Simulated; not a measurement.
## The substitutional impurity C_N in GaN (F-43m) at charge +1

Aim: the structure, spin and electronic states of C_N in GaN (F-43m) with charge +1. The model is a cell of 54 host atoms with 1 N taken out and 1 C put in.

Program: an electronic-structure code. Level of theory: plane-wave PAW DFT, r2SCAN; relaxation of all atoms of a supercell at fixed charge in a uniform background; PAW set soft_1. Results are calculated unless marked as measured.

## 1. The structure

The cell holds 54 atoms: 27 Ga, 26 N and 1 C. Cell: a = 9.542 Å, b = 9.542 Å, c = 9.542 Å, α = 60.0°, β = 60.0°, γ = 60.0°. It derives from GaN (space group F-43m). Nearest the centre at fractional (0.417, 0.417, 0.417): C28 at 0.00 Å, Ga45 at 1.95 Å, Ga33 at 1.95 Å, Ga29 at 1.95 Å, Ga27 at 1.95 Å, N46 at 3.18 Å, N34 at 3.18 Å, N44 at 3.18 Å. The cell carries charge +1.

As a file:

```xyz
54
Lattice="0.0000 6.7473 6.7473 6.7473 0.0000 6.7473 6.7473 6.7473 0.0000" Properties=species:S:1:pos:R:3 pbc="T T T"
Ga    0.0000    0.0000    0.0000
N     1.1245    1.1245    1.1245
Ga    2.2491    2.2491    0.0000
N     3.3736    3.3736    1.1245
Ga    4.4982    4.4982    0.0000
N     5.6227    5.6227    1.1245
Ga    2.2491    0.0000    2.2491
N     3.3736    1.1245    3.3736
Ga    4.4982    2.2491    2.2491
N     5.6227    3.3736    3.3736
Ga    6.7473    4.4982    2.2491
N     7.8718    5.6227    3.3736
Ga    4.4982    0.0000    4.4982
N     5.6227    1.1245    5.6227
Ga    6.7473    2.2491    4.4982
N     7.8718    3.3736    5.6227
Ga    8.9964    4.4982    4.4982
N    10.1209    5.6227    5.6227
Ga    0.0000    2.2491    2.2491
N     1.1245    3.3736    3.3736
Ga    2.2491    4.4982    2.2491
N     3.3736    5.6227    3.3736
Ga    4.4982    6.7473    2.2491
N     5.6227    7.8718    3.3736
Ga    2.2491    2.2491    4.4982
N     3.3736    3.3736    5.6227
Ga    4.4982    4.4982    4.4982
C     5.6227    5.6227    5.6227
Ga    6.7473    6.7473    4.4982
N     7.8718    7.8718    5.6227
Ga    4.4982    2.2491    6.7473
N     5.6227    3.3736    7.8718
Ga    6.7473    4.4982    6.7473
N     7.8718    5.6227    7.8718
Ga    8.9964    6.7473    6.7473
N    10.1209    7.8718    7.8718
Ga    0.0000    4.4982    4.4982
N     1.1245    5.6227    5.6227
Ga    2.2491    6.7473    4.4982
N     3.3736    7.8718    5.6227
Ga    4.4982    8.9964    4.4982
N     5.6227   10.1209    5.6227
Ga    2.2491    4.4982    6.7473
N     3.3736    5.6227    7.8718
Ga    4.4982    6.7473    6.7473
N     5.6227    7.8718    7.8718
Ga    6.7473    8.9964    6.7473
N     7.8718   10.1209    7.8718
Ga    4.4982    4.4982    8.9964
N     5.6227    5.6227   10.1209
Ga    6.7473    6.7473    8.9964
N     7.8718    7.8718   10.1209
Ga    8.9964    8.9964    8.9964
N    10.1209   10.1209   10.1209
```

The host's dielectric constants go in as inputs: 6.00 for the electrons alone, 10.56 with the ions, computed on the host (DFPT, PBEsol, on the r2SCAN cell), and a cell off the functional's own equilibrium shifts the ionic part.

The cell's shortest repeat is 9.5 Å.

## 2. Geometry, r2SCAN

Random displacements of about 0.05 Å break the site symmetry at the start, so that the relaxation can reach a distorted minimum if there is one. Forces are taken on a 2×2×2 shifted mesh. The cell holds 1 electron fewer than the neutral one, with a uniform background that keeps it neutral on the whole.

qp1.relax/input.yaml

```yaml
crystal:
  lattice:
    - [0.0, 2.24909694, 2.24909694]
    - [2.24909694, 0.0, 2.24909694]
    - [2.24909694, 2.24909694, 0.0]
  atoms:
    - { symbol: Ga, position: [0.0, 0.0, 0.0] }
    - { symbol: "N", position: [0.25, 0.25, 0.25] }
  supercell: [3, 3, 3]
  defects: [{ substitution: { at: 27, symbol: C } }]
total_charge: 1
basis:
  ecutwfc: 500
  xc_grid: 2
hamiltonian:
  xc: r2scan
  pseudopotentials: { kind: paw, paw: { folder: soft_1 } }
kpoints:
  mp_grid: { grid: [2, 2, 2], shift: [0.5, 0.5, 0.5] }
scf:
  occupations: { method: fixed }
  max_iter: 100
output:
  forces: true
  charged_corrections:
    epsilon: 6.0
    static_epsilon: 10.56
    defect_position: [0.416667, 0.416667, 0.416667]
relax:
  f_tol: 0.02
  max_steps: 60
  random_displacement: { amplitude: 0.05, seed: 6413 }
checkpoint:
  write: "../qp1.relax.run"
  compress: false
  write_wavefunctions: false
  write_every: 100000
```

Command:

```console
dft run input.yaml --threads 8 --pin off --max-ram 18841MiB --backend cpu --events-out ev --progress --plain --runs-dir out
```

Numbers of over 12 decimals in the logs are rounded to 6 here.

The program printed:

```text
[... repeated set-up lines and file paths are left out, and long positions are rounded to six places ...]
Engine: dft, aarch64-unknown-linux-gnu
Pseudopotentials: kind: paw
Pseudopotential: Ga, paw, valence charge 13, recommended cutoff 500 eV (meta_gga), soft_1/Ga.paw
Pseudopotential: N, paw, valence charge 5, recommended cutoff 500 eV (meta_gga), soft_1/N.paw
Pseudopotential: C, paw, valence charge 4, recommended cutoff 500 eV (meta_gga), soft_1/C.paw
Functional definition: r2SCAN
  parameter k0 = 0.174
  parameter k1 = 0.065
  parameter a1 = 4.9479
  exchange = r2scan_x(k0 = k0, k1 = k1, a1 = a1)
  correlation = r2scan_c
Crystal: 54 atoms, lattice volume = 614.353 Å³
Basis set: ecut = 500 eV, 15593 PW (Γ), exchange–correlation on 144×144×144 points (8 copies of the dense FFT grid, shifted against one another)
Bands: 296, of which v1, the nominal top of the filled ones, is band 242 counted from 1 (241 counted from 0)
Symmetry: 1 space group operations
k-points: 4 of 8 (time reversal used)
Non-local potential: Ga, projectors of the file, l = 0: 2, l = 1: 2, l = 2: 3, l = 3: 1
Non-local potential: N, projectors of the file, l = 0: 2, l = 1: 2, l = 2: 1
Non-local potential: C, projectors of the file, l = 0: 2, l = 1: 2, l = 2: 1
PAW form: soft (Blöchl's): semilocal exchange-correlation on the pseudo side does not see the compensation charge
PAW frozen core: Ga, regenerated for the run's functional (the file was generated under x = pbe(κ = 0.804, μ = 0.219515), c = pbe(β = 0.066725))
PAW frozen core: N, regenerated for the run's functional (the file was generated under x = pbe(κ = 0.804, μ = 0.219515), c = pbe(β = 0.066725))
PAW frozen core: C, regenerated for the run's functional (the file was generated under x = pbe(κ = 0.804, μ = 0.219515), c = pbe(β = 0.066725))
PAW one-centre angular grid: Ga, 590 points (default); XC on 160 Gauss nodes
PAW one-centre angular grid: N, 302 points (default); XC on 160 Gauss nodes
PAW one-centre angular grid: C, 302 points (default); XC on 219 of its mesh's 2255 points in the sphere
Initial density: superposition of atomic densities (chi_scale 0.1, normalization cell, long waves kept (reshape's long-wave potential 0.16 eV rms))
Initial wavefunctions: pseudopotential atomic-orbital guess
Functional: x = r2scan, c = r2scan; τ floored in thin density (d = 2e-4 eV/Å³)
SCF iter   1: F=—  HF=-112648.927692 eV  |F-HF|=—  |Δ(HF+E_count)|=         —  Δρ=1.20e-1  dr2=7.36e1  dr2_τ=7.36e0  ethr=3.10e-3  ⟨swp⟩=4.0  Hψ=3116  notcnv=0  defer=194
preconditioner: auto → Resta (q_TF=auto, 2.622 Å⁻¹)  ε∞=4.4  [insulator: Δε(μ)=0.029 eV  Ē_g=17.954 eV  n_scr=168 (ndim 8)  ℏωp=33.0 eV  f_vac=0.000  ε∞_Penn≈4.4]
SCF iter   2: F=—  HF=-112632.857490 eV  |F-HF|=—  |Δ(HF+E_count)|=    1.61e1  Δρ=5.31e-2  dr2=1.01e1  dr2_τ=9.97e-1  ethr=3.10e-3  ⟨swp⟩=3.0  Hψ=2282  notcnv=0  defer=205
SCF iter   3: F=—  HF=-112633.574578 eV  |F-HF|=—  |Δ(HF+E_count)|=   7.17e-1  Δρ=2.11e-2  dr2=3.09e0  dr2_τ=2.27e-1  ethr=2.09e-3  ⟨swp⟩=2.0  Hψ=1145  notcnv=0  defer=205
SCF iter   4: F=—  HF=-112633.554719 eV  |F-HF|=—  |Δ(HF+E_count)|=   1.99e-2  Δρ=1.19e-2  dr2=1.79e0  dr2_τ=1.35e-1  ethr=6.39e-4  ⟨swp⟩=3.0  Hψ=1596  notcnv=0  defer=208
SCF iter   5: F=—  HF=-112633.343053 eV  |F-HF|=—  |Δ(HF+E_count)|=   2.12e-1  Δρ=3.82e-3  dr2=6.82e-2  dr2_τ=3.89e-3  ethr=3.70e-4  ⟨swp⟩=2.0  Hψ=1307  notcnv=0  defer=208
SCF iter   6: F=—  HF=-112633.372505 eV  |F-HF|=—  |Δ(HF+E_count)|=   2.95e-2  Δρ=2.47e-3  dr2=4.13e-2  dr2_τ=4.50e-3  ethr=1.41e-5  ⟨swp⟩=3.0  Hψ=1965  notcnv=0  defer=208
SCF iter   7: F=—  HF=-112633.370067 eV  |F-HF|=—  |Δ(HF+E_count)|=   2.44e-3  Δρ=1.11e-3  dr2=1.33e-2  dr2_τ=7.52e-4  ethr=8.54e-6  ⟨swp⟩=2.5  Hψ=1877  notcnv=0  defer=208
SCF iter   8: F=—  HF=-112633.368715 eV  |F-HF|=—  |Δ(HF+E_count)|=   1.35e-3  Δρ=3.70e-4  dr2=1.57e-3  dr2_τ=7.39e-5  ethr=2.75e-6  ⟨swp⟩=2.0  Hψ=1375  notcnv=0  defer=208
SCF iter   9: F=—  HF=-112633.368665 eV  |F-HF|=—  |Δ(HF+E_count)|=   5.05e-5  Δρ=1.02e-4  dr2=5.03e-5  dr2_τ=3.98e-6  ethr=3.24e-7  ⟨swp⟩=2.0  Hψ=1215  notcnv=0  defer=198
SCF iter  10: F=—  HF=-112633.368717 eV  |F-HF|=—  |Δ(HF+E_count)|=   5.23e-5  Δρ=5.77e-5  dr2=2.40e-5  dr2_τ=2.79e-6  ethr=2.07e-9  ⟨swp⟩=4.0  Hψ=4035  notcnv=0
SCF iter  11: F=-112633.368712 eV  HF=-112633.368717 eV  |F-HF|=4.99e-6  |Δ(HF+E_count)|=   4.27e-7  Δρ=2.82e-5  dr2=6.60e-6  dr2_τ=6.21e-7  ethr=2.07e-9  ⟨swp⟩=2.0  Hψ=3992  notcnv=0
SCF 1 converged in 11 iterations: F = -112633.368712 eV  dr2 = 6.60e-6
  greatest PAW one-centre occupation: 0.994 electrons in one spin orbital (limit 2), on the Ga atom at site 16 (counted from 0), in its partial waves of l = 2
relax step   1: F+E_penalty+E_count = -112633.36871226 eV  Δ(F+E_penalty+E_count) = +0.000e0 eV  max|allowed force component| = 1.552e0 eV/Å  Δτ_max = 0.0000 Å  (11 SCF iters, dr2 threshold 1.00e-5 eV, accepted)
[... the SCF cycles and remarks between the steps are left out from here to the last step ...]
relax step   2: F+E_penalty+E_count = -112634.26699198 eV  Δ(F+E_penalty+E_count) = -8.983e-1 eV  max|allowed force component| = 9.238e-1 eV/Å  Δτ_max = 0.0514 Å  (7 SCF iters, dr2 threshold 1.00e-4 eV, accepted)
relax step   3: F+E_penalty+E_count = -112634.21660076 eV  Δ(F+E_penalty+E_count) = +5.039e-2 eV  max|allowed force component| = 2.359e0 eV/Å  Δτ_max = 0.2000 Å  (7 SCF iters, dr2 threshold 5.33e-5 eV, rejected (line search))
relax step   4: F+E_penalty+E_count = -112634.58246997 eV  Δ(F+E_penalty+E_count) = -3.155e-1 eV  max|allowed force component| = 1.991e-1 eV/Å  Δτ_max = 0.0455 Å  (10 SCF iters, accepted)
relax step   5: F+E_penalty+E_count = -112634.58765567 eV  Δ(F+E_penalty+E_count) = -5.186e-3 eV  max|allowed force component| = 1.515e-1 eV/Å  Δτ_max = 0.0457 Å  (9 SCF iters, dr2 threshold 2.48e-6 eV, accepted)
relax step   6: F+E_penalty+E_count = -112634.59093675 eV  Δ(F+E_penalty+E_count) = -3.281e-3 eV  max|allowed force component| = 4.496e-2 eV/Å  Δτ_max = 0.0118 Å  (47 SCF iters, dr2 threshold 1.43e-6 eV, accepted)
relax step   7: F+E_penalty+E_count = -112634.59132753 eV  Δ(F+E_penalty+E_count) = -3.908e-4 eV  max|allowed force component| = 4.518e-2 eV/Å  Δτ_max = 0.0086 Å  (8 SCF iters, accepted)
relax step   8: F+E_penalty+E_count = -112634.59168453 eV  Δ(F+E_penalty+E_count) = -3.570e-4 eV  max|allowed force component| = 1.485e-2 eV/Å  Δτ_max = 0.0043 Å  (8 SCF iters, accepted)
relax step   9: F+E_penalty+E_count = -112634.59171519 eV  Δ(F+E_penalty+E_count) = -3.065e-5 eV  max|allowed force component| = 4.252e-3 eV/Å  Δτ_max = 0.0010 Å  (6 SCF iters, accepted)
SCF iter   1: F=—  HF=-112634.591717 eV  |F-HF|=—  |Δ(HF+E_count)|=         —  Δρ=4.26e-5  dr2=6.13e-6  dr2_τ=5.69e-6  ethr=9.65e-9  ⟨swp⟩=2.0  Hψ=2292  notcnv=0  defer=198
SCF iter   2: F=—  HF=-112634.591719 eV  |F-HF|=—  |Δ(HF+E_count)|=   2.66e-6  Δρ=2.45e-5  dr2=2.25e-6  dr2_τ=1.15e-7  ethr=1.27e-9  ⟨swp⟩=2.0  Hψ=1616  notcnv=0  defer=198
SCF iter   3: F=—  HF=-112634.591719 eV  |F-HF|=—  |Δ(HF+E_count)|=   1.93e-7  Δρ=3.24e-5  dr2=6.28e-6  dr2_τ=3.25e-7  ethr=4.65e-10  ⟨swp⟩=2.0  Hψ=1607  notcnv=0  defer=198  recentre
SCF iter   4: F=—  HF=-112634.591719 eV  |F-HF|=—  |Δ(HF+E_count)|=   3.05e-7  Δρ=4.72e-6  dr2=1.06e-7  dr2_τ=7.34e-9  ethr=4.65e-10  ⟨swp⟩=2.0  Hψ=1152  notcnv=0  defer=198
SCF iter   5: F=-112634.591719 eV  HF=-112634.591719 eV  |F-HF|=3.93e-9  |Δ(HF+E_count)|=   2.74e-8  Δρ=1.63e-6  dr2=2.20e-8  dr2_τ=1.78e-9  ethr=2.07e-11  ⟨swp⟩=3.0  Hψ=3135  notcnv=0
SCF 10 converged in 5 iterations: F = -112634.591719 eV  dr2 = 2.20e-8
relax step  10: F+E_penalty+E_count = -112634.59171917 eV  Δ(F+E_penalty+E_count) = -3.982e-6 eV  max|allowed force component| = 9.209e-4 eV/Å  Δτ_max = 0.0003 Å  (5 SCF iters, accepted)
NSCF: frozen V_eff on 4 k-points
the band table was solved once a step of the walk had ended and its energy, with any forces and stress, was formed, with the checks that follow a solve (4630 applications of the Hamiltonian). They found nothing against the state; [...]
iter 1 solved again at ethr=4.51e-12 eV; its pass at ethr=3.10e-3 eV (dr2=2.18e-8 eV) is discarded
SCF iter   1: F=—  HF=-112634.591719 eV  |F-HF|=—  |Δ(HF+E_count)|=         —  Δρ=1.63e-6  dr2=2.20e-8  dr2_τ=1.78e-9  ethr=4.51e-12  ⟨swp⟩=1.0  Hψ=3296  notcnv=0
SCF iter   2: F=-112634.591719 eV  HF=-112634.591719 eV  |F-HF|=1.89e-9  |Δ(HF+E_count)|=   3.62e-9  Δρ=1.03e-6  dr2=8.87e-9  dr2_τ=4.43e-10  ethr=4.51e-12  ⟨swp⟩=3.0  Hψ=2492  notcnv=0
SCF 11 converged in 2 iterations: F = -112634.591719 eV  dr2 = 8.87e-9
NSCF: frozen V_eff on 4 k-points
the band table was solved once a step of the walk had ended and its energy, with any forces and stress, was formed, with the checks that follow a solve (3585 applications of the Hamiltonian). They found nothing against the state; [...]
SCF converged after 2 iterations
Free energy (F): -112634.591719 eV
Harris-Foulkes:  -112634.591719 eV  (|F-HF|=1.89e-9)
Internal energy: -112634.591719 eV  (E = F + TS)
E sigma→0 (E₀):  -112634.591719 eV
Fermi energy:    9.540642 eV
--- Per-component energies (eV) ---
  E_band       = -420.498194
  E_kinetic    = 6432.886945
  E_local      = -38084.123264  (includes V_loc(G=0)·N_el)
  E_nonlocal   = -1447.108287
  E_hartree    = 24199.589601
  E_xc         = -3105.105338
  E_vxc        = -3746.383925  (∫ρ·V_xc dr)
  E_paw        = -57780.834248  (= ΣΔE_a)
  E_vpaw       = -12179.107674  (= ΣTr[D̂ρ^β])
  E_aug_tail   = 0.000468  (compensation charges beyond the density's cutoff)
  E_vtau       = 204.159173  (kinetic-family band-sum trace: ∫τ·v_τ [+ j·A + Jᵃ·Aᵃ] dr)
  E_ewald      = -42831.471374
  E_core_change = -18.426223  (= ΣΔE_core)
  E_smearing   = -0.000000  (= −TS)
  E_closure    = -0.000000  (closes the sum)
  E_deformation_potential = 18.107673  (in the stress; not in F)
  Σ components = -112634.591719   (vs F -112634.591719, Δ=0.00e0)
--- Forces (eV/Å), atoms counted from 1 ---
  atom   1  Ga    -0.00008996    -0.00003948    -0.00008145
  atom   2  N      0.00033912    -0.00013289    -0.00024729
  [... 24 atoms left out ...]
  atom  27  Ga    -0.00030072     0.00000080     0.00036095
  atom  28  C     -0.00028548    -0.00040298     0.00023174
  atom  29  Ga    -0.00017197     0.00097946    -0.00018280
  atom  30  N     -0.00003237     0.00000722    -0.00016961
  [... 2 atoms left out ...]
  atom  33  Ga    -0.00048030    -0.00033341     0.00026924
  atom  34  N     -0.00008589     0.00007012     0.00021397
  [... 5 atoms left out ...]
  atom  40  N     -0.00003156    -0.00040194     0.00027926
  [... 3 atoms left out ...]
  atom  44  N      0.00026875    -0.00033834    -0.00020464
  atom  45  Ga    -0.00038592     0.00025378    -0.00025057
  atom  46  N      0.00021523    -0.00036580     0.00003298
  [... 8 atoms left out ...]
  max |Σ_I F_I| component: 4.96e-3 eV/Å
--- Charged-cell corrections in eV (Makov–Payne, q = +1.000 e, ε = 10.560) ---
  F (periodic)     = -112634.591719  (uncorrected; the corrections below are reported, never added to it)
  E_corr1          = +0.231646  (monopole, q²α_M/2εL)
  F Makov-Payne    = -112634.360073  (F + E_corr1; no measured alignment; for a localised charge, not one spread in a band: unchecked)
  no potential alignment in this run, which stands beside a crystal: run the host's input off dft write-host-input, and read the two finished runs by dft place-levels (neither reads a slab, a wire or a sheet, whose cell leaves a vacuum)
--- Band table (eV) ---
  k-point 0: bands = ["-7.2726", "-6.8072", "-6.6251", "-6.6218", [... 288 left out ...] "18.7584", "18.7623", "18.9524", "19.1093"]
  k-point 1: bands = ["-7.0920", "-6.9304", "-6.7816", "-6.6977", [... 288 left out ...] "18.4840", "18.5576", "18.5742", "19.1699"]
  [... further k-points left out ...]
--- Relaxed structure (10 steps of the walk, 9 accepted, 0 SCFs on fresh bases) ---
  F+E_penalty+E_count = -112634.59171917 eV   max|allowed force component| = 9.209e-4 eV/Å
  atoms:
    - { symbol: Ga, position: [0.000407, -0.000179, -0.000679] }
    - { symbol: N, position: [0.084107, 0.083236, 0.082327] }
    [... 24 atoms left out ...]
    - { symbol: Ga, position: [0.333323, 0.332769, 0.332286] }
    - { symbol: C, position: [0.417274, 0.415688, 0.413448] }
    - { symbol: Ga, position: [0.333583, 0.334300, 0.670292] }
    - { symbol: N, position: [0.417700, 0.417242, 0.750688] }
    [... 2 atoms left out ...]
    - { symbol: Ga, position: [0.332546, 0.670260, 0.334753] }
    - { symbol: N, position: [0.417431, 0.751526, 0.416623] }
    [... 5 atoms left out ...]
    - { symbol: N, position: [0.751791, 0.081820, 0.416509] }
    [... 3 atoms left out ...]
    - { symbol: N, position: [0.751243, 0.416885, 0.081977] }
    - { symbol: Ga, position: [0.670579, 0.332542, 0.334028] }
    - { symbol: N, position: [0.752311, 0.416783, 0.416434] }
    [... 8 atoms left out ...]
```

The job ended after 5.7 min (8 threads of Arm Neoverse V2, shared host; peak memory 4.8 GiB).

Relaxation path:

| step | energy less that of the first step (eV) | largest force component (eV/Å) |
| --- | --- | --- |
| 1 | 0.0000 | 1.5522 |
| 2 | -0.8983 | 0.9238 |
| 3 | -0.8479 | 2.3588 |
| 4 | -1.2138 | 0.1991 |
| 5 | -1.2189 | 0.1515 |
| 6 | -1.2222 | 0.0450 |
| 7 | -1.2226 | 0.0452 |
| 8 | -1.2230 | 0.0149 |
| 9 | -1.2230 | 0.0043 |
| 10 | -1.2230 | 0.0009 |

Relaxation step 3 was tried and not accepted.

The atoms that moved most (Å, from the sites as typed, ahead of the random displacement, the mean shift of all atoms taken out):

| atom | dx | dy | dz | length |
| --- | --- | --- | --- | --- |
| Ga29 | 0.032 | 0.023 | 0.002 | 0.040 |
| Ga33 | 0.035 | 0.002 | 0.013 | 0.037 |
| C28 | -0.027 | -0.020 | -0.008 | 0.035 |
| Ga45 | 0.000 | 0.028 | 0.015 | 0.032 |
| N26 | -0.019 | -0.018 | -0.002 | 0.027 |
| N22 | -0.019 | -0.004 | -0.016 | 0.025 |
| N10 | -0.005 | -0.017 | -0.016 | 0.024 |
| Ga27 | -0.010 | -0.010 | -0.010 | 0.017 |

The largest force component ends at 0.0009 eV/Å, within the tolerance of 0.02 eV/Å. The energy fell by 1.22 eV, counted from the randomly displaced start.

Neighbours of C28 at the end:

| atom | distance (Å) |
| --- | --- |
| Ga27 | 1.932 |
| Ga45 | 1.974 |
| Ga33 | 1.984 |
| Ga29 | 2.002 |
| N26 | 3.173 |
| N32 | 3.174 |
| N44 | 3.175 |
| N22 | 3.180 |
| N10 | 3.184 |
| N24 | 3.188 |
| N40 | 3.189 |
| N12 | 3.197 |
| N16 | 3.197 |
| N46 | 3.217 |
| N34 | 3.221 |
| N30 | 3.227 |

## 3. Summary of results

- charge: +1
- total moment: none, the run has no spin polarisation
- energy over the lowest state of this charge, uncorrected: 0.11 eV
- energy gained in the first finished relaxation of this state as set up: 1.22 eV, from the randomly displaced start
- largest displacement from the ideal sites: 0.04 Å
- neighbours of C28: Ga 1.93, Ga 1.97, Ga 1.98, Ga 2.00, N 3.17, N 3.17, N 3.17, N 3.18, N 3.18, N 3.19, N 3.19, N 3.20, N 3.20, N 3.22 Å
- move of C28 off its site: 0.03 Å

At charge +1 the cell relaxes by 1.22 eV from its start (a figure that depends in part on that start) in its first finished relaxation; after the last one (r2SCAN) atoms stand up to 0.04 Å from the ideal sites. Another run of this charge, with another spin or start, lies 0.11 eV lower under r2SCAN at a 2×2×2 shifted mesh, a margin that sampling or further relaxation can turn. The energy fell by 1.223 eV from the randomly displaced start; against the sites as typed, Ga29 ends farthest off, by 0.04 Å, once the mean shift is taken out. The character of the states at the filling edge was not obtained, because no run with that analysis finished for this charge. Keep in mind: r2SCAN makes the gap too small and tends to spread out bound carriers.

[Logs are printed without paths, hosts, clocks, repeated set-up lines and the standing remarks that a program may print on its own settings, such as how far it seeks lower states.]

[Hosts, paths, dates, database ids (printed as entryN), source tags and the programs' standing remarks are cut or masked in the printed files.]

[A defect's name tells the site on which it was built; relaxed atoms can leave that site.]

[For some hosts the program warned that the k-mesh of the response run may be too coarse for force constants and the static dielectric constant; such warnings are not shown here.]
